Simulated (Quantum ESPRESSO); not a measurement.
# CaF2 (fluorite type): gap and tunnelling decay against the lattice constant, part 2 of 4

Wanted: energy, gap and decay constants of CaF2 (fluorite type) over a range of lattice constants.

Quantum ESPRESSO 7.5; plane-wave DFT, PBE, GBRV ultrasoft pseudopotentials.

So far: Set-up; Ground state, a = 5.17 Å.

### 3. Complex band structure, a = 5.17 Å

Level of this step: complex band structure by pwcond; plane-wave DFT, PBE, GBRV ultrasoft pseudopotentials (Quantum ESPRESSO).

ikind = 0 solves one period of the crystal for all kz, real and complex, at each energy and k across. ewind and epsproj trim the two-dimensional plane-wave basis; nz1 sets the subslabs.

a0.cbs.in

```
&inputcond
  outdir = './out'
  prefixl = 'a0.scf'
  band_file = 'a0.cbs'
  ikind = 0
  ewind = 4.0
  epsproj = 1e-05
  nz1 = 7
  energy0 = 9.45
  denergy = -0.15
/
3
  0.00000000 0.00000000 1.00000000
  0.50000000 0.00000000 1.00000000
  0.50000000 0.50000000 1.00000000
71
```

The run is started by

```sh
> OMP_NUM_THREADS=1 mpirun -n 4 pwcond.x -in a0.cbs.in > a0.cbs.out
```

The log of the run:

```text
[banner, memory and clock lines left out]
Program PWCOND v.7.5 starts

          URL

     ./out/a0.scf.save/

     IMPORTANT: XC functional enforced from input :
     Exchange-correlation= PBE
                           (   1   4   3   4   0   0   0)
     Any further DFT definition will be discarded
     Please, verify this is what you really want

     Check: negative core charge=   -0.000001
     Reading collected, re-writing distributed wavefunctions

===== INPUT FILE containing the left lead =====

     GEOMETRY:

     lattice parameter (alat)  =       6.9084  a.u.
     the volume                =     466.2708 (a.u.)^3
     the cross section         =      47.7253 (a.u.)^2
     l of the unit cell        =       1.4142 (alat)
     number of atoms/cell      =            6
     number of atomic types    =            2

     crystal axes: (cart. coord. in units of alat)
               a(1) = (  1.0000  0.0000  0.0000 )
               a(2) = (  0.0000  1.0000  0.0000 )
               a(3) = (  0.0000  0.0000  1.4142 )

   Cartesian axes

     site n.     atom                  positions (alat units)
          1        Ca     tau(  1)=(  0.0000  0.0000  1.4142  )
          2        F      tau(  2)=(  0.5000  0.0000  0.3536  )
          3        F      tau(  3)=(  0.0000  0.5000  0.3536  )
          4        Ca     tau(  4)=(  0.5000  0.5000  0.7071  )
          5        F      tau(  5)=(  0.5000  0.0000  1.0607  )
          6        F      tau(  6)=(  0.0000  0.5000  1.0607  )

     nr1s                      =           27
     nr2s                      =           27
     nr3s                      =           40
     nr1sx                     =           27
     nr2sx                     =           27
     nr3sx                     =           40
     nr1                       =           32
     nr2                       =           32
     nr3                       =           45
     nr1x                      =           32
     nr2x                      =           32
     nr3x                      =           45

 _______________________________
  Radii of nonlocal spheres:

     type       ibeta     ang. mom.          radius (alat units)
       Ca         1         0                    0.2912
       Ca         2         0                    0.2912
       Ca         3         1                    0.2912
       Ca         4         1                    0.2912
       Ca         5         2                    0.2912
       Ca         6         2                    0.2912
       F          1         0                    0.2044
       F          2         0                    0.2044
       F          3         1                    0.2044
       F          4         1                    0.2044
----- General information -----

----- Complex band structure calculation -----

     nrx                       =           27
     nry                       =           27
     nz1                       =            7

     energy0               =         9.4E+00
     denergy               =        -1.5E-01
     nenergy               =         71
     ecut2d                =         4.0E+01
     ewind                 =         4.0E+00
     epsproj               =         1.0E-05

     number of k_|| points=    3
                       cryst. coord.
        k(    1) = (   0.0000000   0.0000000), wk =   0.3333333
        k(    2) = (   0.5000000   0.0000000), wk =   0.3333333
        k(    3) = (   0.5000000   0.5000000), wk =   0.3333333
----- Information about left lead -----

     nocros                   =           18
     noins                    =           50
     norb                     =           86
     norbf                    =           86
     nrz                      =           40

      iorb      type   ibeta   ang. mom.   m       position (alat)
        1        1       1        0        1   taunew(   1)=(  0.0000  0.0000  0.0000)
        2        1       2        0        1   taunew(   2)=(  0.0000  0.0000  0.0000)
        3        1       3        1        1   taunew(   3)=(  0.0000  0.0000  0.0000)
        4        1       3        1        2   taunew(   4)=(  0.0000  0.0000  0.0000)
        5        1       3        1        3   taunew(   5)=(  0.0000  0.0000  0.0000)
        6        1       4        1        1   taunew(   6)=(  0.0000  0.0000  0.0000)
        7        1       4        1        2   taunew(   7)=(  0.0000  0.0000  0.0000)
        8        1       4        1        3   taunew(   8)=(  0.0000  0.0000  0.0000)
        9        1       5        2        1   taunew(   9)=(  0.0000  0.0000  0.0000)
       10        1       5        2        2   taunew(  10)=(  0.0000  0.0000  0.0000)
       11        1       5        2        3   taunew(  11)=(  0.0000  0.0000  0.0000)
       12        1       5        2        4   taunew(  12)=(  0.0000  0.0000  0.0000)
       13        1       5        2        5   taunew(  13)=(  0.0000  0.0000  0.0000)
       14        1       6        2        1   taunew(  14)=(  0.0000  0.0000  0.0000)
       15        1       6        2        2   taunew(  15)=(  0.0000  0.0000  0.0000)
       16        1       6        2        3   taunew(  16)=(  0.0000  0.0000  0.0000)
       17        1       6        2        4   taunew(  17)=(  0.0000  0.0000  0.0000)
       18        1       6        2        5   taunew(  18)=(  0.0000  0.0000  0.0000)
       19        2       1        0        1   taunew(  19)=(  0.5000  0.0000  0.3536)
       20        2       2        0        1   taunew(  20)=(  0.5000  0.0000  0.3536)
       21        2       3        1        1   taunew(  21)=(  0.5000  0.0000  0.3536)
       22        2       3        1        2   taunew(  22)=(  0.5000  0.0000  0.3536)
       23        2       3        1        3   taunew(  23)=(  0.5000  0.0000  0.3536)
       24        2       4        1        1   taunew(  24)=(  0.5000  0.0000  0.3536)
       25        2       4        1        2   taunew(  25)=(  0.5000  0.0000  0.3536)
       26        2       4        1        3   taunew(  26)=(  0.5000  0.0000  0.3536)
       27        2       1        0        1   taunew(  27)=(  0.0000  0.5000  0.3536)
       28        2       2        0        1   taunew(  28)=(  0.0000  0.5000  0.3536)
       29        2       3        1        1   taunew(  29)=(  0.0000  0.5000  0.3536)
       30        2       3        1        2   taunew(  30)=(  0.0000  0.5000  0.3536)
       31        2       3        1        3   taunew(  31)=(  0.0000  0.5000  0.3536)
       32        2       4        1        1   taunew(  32)=(  0.0000  0.5000  0.3536)
       33        2       4        1        2   taunew(  33)=(  0.0000  0.5000  0.3536)
       34        2       4        1        3   taunew(  34)=(  0.0000  0.5000  0.3536)
       35        1       1        0        1   taunew(  35)=(  0.5000  0.5000  0.7071)
       36        1       2        0        1   taunew(  36)=(  0.5000  0.5000  0.7071)
       37        1       3        1        1   taunew(  37)=(  0.5000  0.5000  0.7071)
       38        1       3        1        2   taunew(  38)=(  0.5000  0.5000  0.7071)
       39        1       3        1        3   taunew(  39)=(  0.5000  0.5000  0.7071)
       40        1       4        1        1   taunew(  40)=(  0.5000  0.5000  0.7071)
       41        1       4        1        2   taunew(  41)=(  0.5000  0.5000  0.7071)
       42        1       4        1        3   taunew(  42)=(  0.5000  0.5000  0.7071)
       43        1       5        2        1   taunew(  43)=(  0.5000  0.5000  0.7071)
       44        1       5        2        2   taunew(  44)=(  0.5000  0.5000  0.7071)
       45        1       5        2        3   taunew(  45)=(  0.5000  0.5000  0.7071)
       46        1       5        2        4   taunew(  46)=(  0.5000  0.5000  0.7071)
       47        1       5        2        5   taunew(  47)=(  0.5000  0.5000  0.7071)
       48        1       6        2        1   taunew(  48)=(  0.5000  0.5000  0.7071)
       49        1       6        2        2   taunew(  49)=(  0.5000  0.5000  0.7071)
       50        1       6        2        3   taunew(  50)=(  0.5000  0.5000  0.7071)
       51        1       6        2        4   taunew(  51)=(  0.5000  0.5000  0.7071)
       52        1       6        2        5   taunew(  52)=(  0.5000  0.5000  0.7071)
       53        2       1        0        1   taunew(  53)=(  0.5000  0.0000  1.0607)
       54        2       2        0        1   taunew(  54)=(  0.5000  0.0000  1.0607)
       55        2       3        1        1   taunew(  55)=(  0.5000  0.0000  1.0607)
       56        2       3        1        2   taunew(  56)=(  0.5000  0.0000  1.0607)
       57        2       3        1        3   taunew(  57)=(  0.5000  0.0000  1.0607)
       58        2       4        1        1   taunew(  58)=(  0.5000  0.0000  1.0607)
       59        2       4        1        2   taunew(  59)=(  0.5000  0.0000  1.0607)
       60        2       4        1        3   taunew(  60)=(  0.5000  0.0000  1.0607)
       61        2       1        0        1   taunew(  61)=(  0.0000  0.5000  1.0607)
       62        2       2        0        1   taunew(  62)=(  0.0000  0.5000  1.0607)
       63        2       3        1        1   taunew(  63)=(  0.0000  0.5000  1.0607)
       64        2       3        1        2   taunew(  64)=(  0.0000  0.5000  1.0607)
       65        2       3        1        3   taunew(  65)=(  0.0000  0.5000  1.0607)
       66        2       4        1        1   taunew(  66)=(  0.0000  0.5000  1.0607)
       67        2       4        1        2   taunew(  67)=(  0.0000  0.5000  1.0607)
       68        2       4        1        3   taunew(  68)=(  0.0000  0.5000  1.0607)
       69        1       1        0        1   taunew(  69)=(  0.0000  0.0000  1.4142)
       70        1       2        0        1   taunew(  70)=(  0.0000  0.0000  1.4142)
       71        1       3        1        1   taunew(  71)=(  0.0000  0.0000  1.4142)
       72        1       3        1        2   taunew(  72)=(  0.0000  0.0000  1.4142)
       73        1       3        1        3   taunew(  73)=(  0.0000  0.0000  1.4142)
       74        1       4        1        1   taunew(  74)=(  0.0000  0.0000  1.4142)
       75        1       4        1        2   taunew(  75)=(  0.0000  0.0000  1.4142)
       76        1       4        1        3   taunew(  76)=(  0.0000  0.0000  1.4142)
       77        1       5        2        1   taunew(  77)=(  0.0000  0.0000  1.4142)
       78        1       5        2        2   taunew(  78)=(  0.0000  0.0000  1.4142)
       79        1       5        2        3   taunew(  79)=(  0.0000  0.0000  1.4142)
       80        1       5        2        4   taunew(  80)=(  0.0000  0.0000  1.4142)
       81        1       5        2        5   taunew(  81)=(  0.0000  0.0000  1.4142)
       82        1       6        2        1   taunew(  82)=(  0.0000  0.0000  1.4142)
       83        1       6        2        2   taunew(  83)=(  0.0000  0.0000  1.4142)
       84        1       6        2        3   taunew(  84)=(  0.0000  0.0000  1.4142)
       85        1       6        2        4   taunew(  85)=(  0.0000  0.0000  1.4142)
       86        1       6        2        5   taunew(  86)=(  0.0000  0.0000  1.4142)
 ngper, shell number =          145          23
 ngper, n2d =          145         120
---  E-Ef =    9.4500000  k =    0.0000000   0.0000000
---  ie =          1  ik =          1
 Nchannels of the left tip =            0
 Right moving states:
   k1(2pi/a)   k2(2pi/a)   E-Ef (eV)
 Left moving states:
   k1(2pi/a)   k2(2pi/a)   E-Ef (eV)

---  E-Ef =    9.3000000  k =    0.0000000   0.0000000
---  ie =          2  ik =          1
 Nchannels of the left tip =            2
 Right moving states:
   k1(2pi/a)   k2(2pi/a)   E-Ef (eV)
   0.3606409  -0.0000000   9.3000000
  -0.4746380  -0.0000000   9.3000000
 Left moving states:
   k1(2pi/a)   k2(2pi/a)   E-Ef (eV)
  -0.3606409   0.0000000   9.3000000
   0.4746377   0.0000000   9.3000000
[... further energies and points left out ...]
---  E-Ef =   -0.9000000  k =    0.5000000   0.5000000
---  ie =         70  ik =          3
 Nchannels of the left tip =            2
 Right moving states:
   k1(2pi/a)   k2(2pi/a)   E-Ef (eV)
  -0.3553379   0.0000000  -0.9000000
  -0.3553379   0.0000000  -0.9000000
 Left moving states:
   k1(2pi/a)   k2(2pi/a)   E-Ef (eV)
   0.3553380   0.0000000  -0.9000000
   0.3553380   0.0000000  -0.9000000

---  E-Ef =   -1.0500000  k =    0.5000000   0.5000000
---  ie =         71  ik =          3
 Nchannels of the left tip =            2
 Right moving states:
   k1(2pi/a)   k2(2pi/a)   E-Ef (eV)
  -0.4256702   0.0000000  -1.0500000
  -0.4256702   0.0000000  -1.0500000
 Left moving states:
   k1(2pi/a)   k2(2pi/a)   E-Ef (eV)
   0.4256704   0.0000000  -1.0500000
   0.4256704   0.0000000  -1.0500000

Note: The following floating-point exceptions are signalling: IEEE_UNDERFLOW_FLAG
Note: The following floating-point exceptions are signalling: IEEE_UNDERFLOW_FLAG
Note: The following floating-point exceptions are signalling: IEEE_UNDERFLOW_FLAG
Note: The following floating-point exceptions are signalling: IEEE_UNDERFLOW_FLAG
```

Wall time 2.4 min (4 MPI ranks of Arm Neoverse V1, shared host); peak memory 0.25 GiB; 9.6 min of CPU time.

Read from the output:

- peak of the smallest κ at the zone centre: 0.542 Å⁻¹
- energy of the peak at the zone centre: 3.9 eV
- peak of the smallest κ at (1/2, 0): 0.733 Å⁻¹
- peak of the smallest κ at (1/2, 1/2): 0.891 Å⁻¹

K across = (0, 0) in the cell's reciprocal vectors; values within 0.0025 1/Å of each other count once, columns are sorted by size at each energy, a dash where no further value was kept. Table of Im kz of the slowest decaying states by energy, zero at the highest filled level of the SCF mesh:

| energy (eV) | decay 1 (Å⁻¹) | decay 2 (Å⁻¹) | decay 3 (Å⁻¹) |
| --- | --- | --- | --- |
| -1.05 | 0.404 | 0.836 | 1.33 |
| -0.75 | 0.357 | 0.745 | 1.31 |
| -0.30 | 0.293 | 1.29 | 1.32 |
| 0.00 | 0.201 | 0.546 | 1.28 |
| 0.45 | 0.274 | 0.311 | 0.742 |
| 0.75 | 0.345 | 0.36 | 0.817 |
| 1.05 | 0.398 | 0.874 | 1.22 |
| 1.50 | 0.444 | 0.458 | 0.939 |
| 1.80 | 0.467 | 0.49 | 0.973 |
| 2.25 | 0.495 | 0.528 | 1.02 |
| 2.55 | 0.509 | 0.549 | 1.04 |
| 3.00 | 0.526 | 0.575 | 1.07 |
| 3.30 | 0.533 | 0.588 | 1.08 |
| 3.60 | 0.539 | 0.6 | 1.05 |
| 4.05 | 0.542 | 0.613 | 1.02 |
| 4.35 | 0.542 | 0.62 | 0.994 |
| 4.80 | 0.536 | 0.626 | 0.952 |
| 5.10 | 0.53 | 0.629 | 0.923 |
| 5.40 | 0.52 | 0.629 | 0.892 |
| 5.85 | 0.5 | 0.627 | 0.841 |
| 6.15 | 0.482 | 0.623 | 0.803 |
| 6.60 | 0.446 | 0.615 | 0.74 |
| 6.90 | 0.416 | 0.607 | 0.693 |
| 7.35 | 0.356 | 0.591 | 0.609 |
| 7.65 | 0.303 | 0.54 | 0.577 |
| 7.95 | 0.232 | 0.455 | 0.561 |
| 8.40 | 0.252 | 0.53 | 0.669 |
| 8.70 | 0.505 | 0.634 | 0.741 |
| 9.15 | 0.457 | 0.567 | 0.581 |
| 9.45 | 0.089 | 0.416 | 0.43 |

K across = (1/2, 0) in the cell's reciprocal vectors; values within 0.0025 1/Å of each other count once, columns are sorted by size at each energy, a dash where no further value was kept. Table of Im kz of the slowest decaying states by energy, zero at the highest filled level of the SCF mesh:

| energy (eV) | decay 1 (Å⁻¹) | decay 2 (Å⁻¹) | decay 3 (Å⁻¹) |
| --- | --- | --- | --- |
| -1.050 | 0.112 | 0.168 | 0.175 |
| -0.450 | 0.496 | 0.606 | 1.69 |
| 0.000 | 0.245 | 0.643 | 0.746 |
| 0.450 | 0.396 | 0.738 | 0.841 |
| 1.050 | 0.508 | 0.827 | 0.93 |
| 1.500 | 0.565 | 0.875 | 0.977 |
| 1.950 | 0.609 | 0.914 | 1.01 |
| 2.550 | 0.653 | 0.953 | 1.04 |
| 3.000 | 0.679 | 0.976 | 1.05 |
| 3.450 | 0.698 | 0.994 | 1.05 |
| 4.050 | 0.718 | 1.01 | 1.04 |
| 4.500 | 0.727 | 1.02 | 1.03 |
| 4.950 | 0.732 | 1.01 | 1.02 |
| 5.550 | 0.731 | 0.971 | 1.02 |
| 6.000 | 0.724 | 0.94 | 1.02 |
| 6.450 | 0.708 | 0.91 | 1.02 |
| 7.050 | 0.668 | 0.874 | 1.00 |
| 7.500 | 0.621 | 0.854 | 0.984 |
| 7.950 | 0.557 | 0.839 | 0.961 |
| 8.550 | 0.437 | 0.828 | 0.916 |
| 9.000 | 0.298 | 0.828 | 0.865 |

K across = (1/2, 1/2) in the cell's reciprocal vectors; values within 0.0025 1/Å of each other count once, columns are sorted by size at each energy, a dash where no further value was kept. Im kz of the slowest decaying states against energy, zero at the highest filled level of the SCF mesh:

| energy (eV) | decay 1 (Å⁻¹) | decay 2 (Å⁻¹) | decay 3 (Å⁻¹) |
| --- | --- | --- | --- |
| -1.05 | 0.513 | 0.837 | 1.82 |
| -0.75 | 0.583 | 0.626 | 0.63 |
| -0.30 | 0.198 | 0.203 | 0.247 |
| 0.00 | 0.394 | 0.705 | 1.74 |
| 0.45 | 0.522 | 0.692 | 0.696 |
| 0.75 | 0.582 | 0.787 | 0.826 |
| 1.05 | 0.631 | 0.812 | 0.917 |
| 1.50 | 0.689 | 0.843 | 1.01 |
| 1.80 | 0.721 | 0.86 | 1.06 |
| 2.25 | 0.761 | 0.881 | 1.11 |
| 2.55 | 0.783 | 0.892 | 1.14 |
| 3.00 | 0.812 | 0.904 | 1.17 |
| 3.30 | 0.829 | 0.909 | 1.19 |
| 3.60 | 0.844 | 0.912 | 1.21 |
| 4.05 | 0.864 | 0.911 | 1.22 |
| 4.35 | 0.876 | 0.907 | 1.23 |
| 4.80 | 0.891 | 0.895 | 1.24 |
| 5.10 | 0.883 | 0.9 | 1.24 |
| 5.40 | 0.867 | 0.908 | 1.24 |
| 5.85 | 0.835 | 0.919 | 1.24 |
| 6.15 | 0.807 | 0.925 | 1.24 |
| 6.60 | 0.757 | 0.934 | 1.24 |
| 6.90 | 0.714 | 0.939 | 1.23 |
| 7.35 | 0.636 | 0.946 | 1.21 |
| 7.65 | 0.57 | 0.95 | 1.19 |
| 7.95 | 0.485 | 0.954 | 1.18 |
| 8.40 | 0.276 | 0.96 | 1.14 |
| 8.70 | 0.963 | 1.09 | 1.15 |
| 9.15 | 0.213 | 0.968 | 1.02 |
| 9.45 | 0.288 | 0.966 | 0.971 |

### 4. Self-consistent run, a = 5.252 Å

a1.scf.in

```
&control
  prefix = 'a1.scf'
  outdir = './out'
  pseudo_dir = './pseudo'
  calculation = 'scf'
  tprnfor = .true.
/
&system
  ibrav = 0
  nat = 6
  ntyp = 2
  ecutwfc = 40
  ecutrho = 200
  occupations = 'fixed'
  nbnd = 28
/
&electrons
  conv_thr = 1e-09
  mixing_beta = 0.6
  electron_maxstep = 120
/
ATOMIC_SPECIES
  Ca  40.0780  ca_pbe_v1.uspp.F.UPF
  F   18.9984  f_pbe_v1.4.uspp.F.UPF
CELL_PARAMETERS angstrom
  3.71372481479175 0.00000000000000 0.00000000000000
  0.00000000000000 3.71372481479175 0.00000000000000
  0.00000000000000 0.00000000000000 5.25200000000000
ATOMIC_POSITIONS crystal
  Ca  0.000000000000 0.000000000000 0.000000000000
  F   0.500000000000 0.000000000000 0.250000000000
  F   0.000000000000 0.500000000000 0.250000000000
  Ca  0.500000000000 0.500000000000 0.500000000000
  F   0.500000000000 0.000000000000 0.750000000000
  F   0.000000000000 0.500000000000 0.750000000000
K_POINTS automatic
  6 6 6 0 0 0
```

The run is started by

```sh
> OMP_NUM_THREADS=1 mpirun -n 4 pw.x -nk 4 -in a1.scf.in > a1.scf.out
```

The log of the run:

```text
[banner, memory and clock lines left out]
Program PWSCF v.7.5 starts
[...]
Message from routine setup:
[...]
number of electrons       =        48.00
     number of Kohn-Sham states=           28
     kinetic-energy cutoff     =      40.0000  Ry
     charge density cutoff     =     200.0000  Ry
[...]
number of k points=    40
[...]
Dense  grid:    23349 G-vectors     FFT dimensions: (  32,  32,  45)
[...]
Starting wfcs are   36 randomized atomic wfcs
[...]
estimated scf accuracy    <       0.66206339 Ry
[...]
estimated scf accuracy    <       0.27564110 Ry
[...]
estimated scf accuracy    <       0.00566894 Ry
[...]
estimated scf accuracy    <       0.00226105 Ry
[...]
estimated scf accuracy    <       0.00001407 Ry
[...]
estimated scf accuracy    <       0.00000059 Ry
[...]
estimated scf accuracy    <       0.00000041 Ry
[...]
estimated scf accuracy    <       0.00000055 Ry
[...]
estimated scf accuracy    <       0.00000002 Ry
[...]
estimated scf accuracy    <          1.3E-09 Ry
[...]
highest occupied, lowest unoccupied level (ev):     4.5911   12.6138
!    total energy              =    -345.38394931 Ry
     estimated scf accuracy    <          1.5E-11 Ry
[...]
one-electron contribution =    -121.61663444 Ry
     hartree contribution      =      87.94654438 Ry
     xc contribution           =     -62.00940367 Ry
     ewald contribution        =    -249.70445558 Ry
     convergence has been achieved in  11 iterations
[...]
Total force =     0.000000     Total SCF correction =     0.000000
[...]
```

Wall time 11 s (4 MPI ranks); peak memory 0.32 GiB.

Numbers from this step:

- free energy: -4699.1880 eV
- valence top, on the run's zero: 4.591 eV
- conduction bottom, on the run's zero: 12.61 eV
- gap by band count: 8.023 eV

(Continued in part 3 of 4.)

[Logs are printed without paths, hosts, clocks, repeated set-up lines and the standing remarks that a program may print on its own settings, such as how far it seeks lower states.]

[Hosts, paths, dates, database ids (printed as entryN), source tags and the programs' standing remarks are cut or masked in the printed files.]

[Maps of the electrostatic potential energy from the unnamed code leave out the sawtooth potential of an applied field or a dipole correction, so their vacuum need not be flat; planar profiles and work functions include it.]
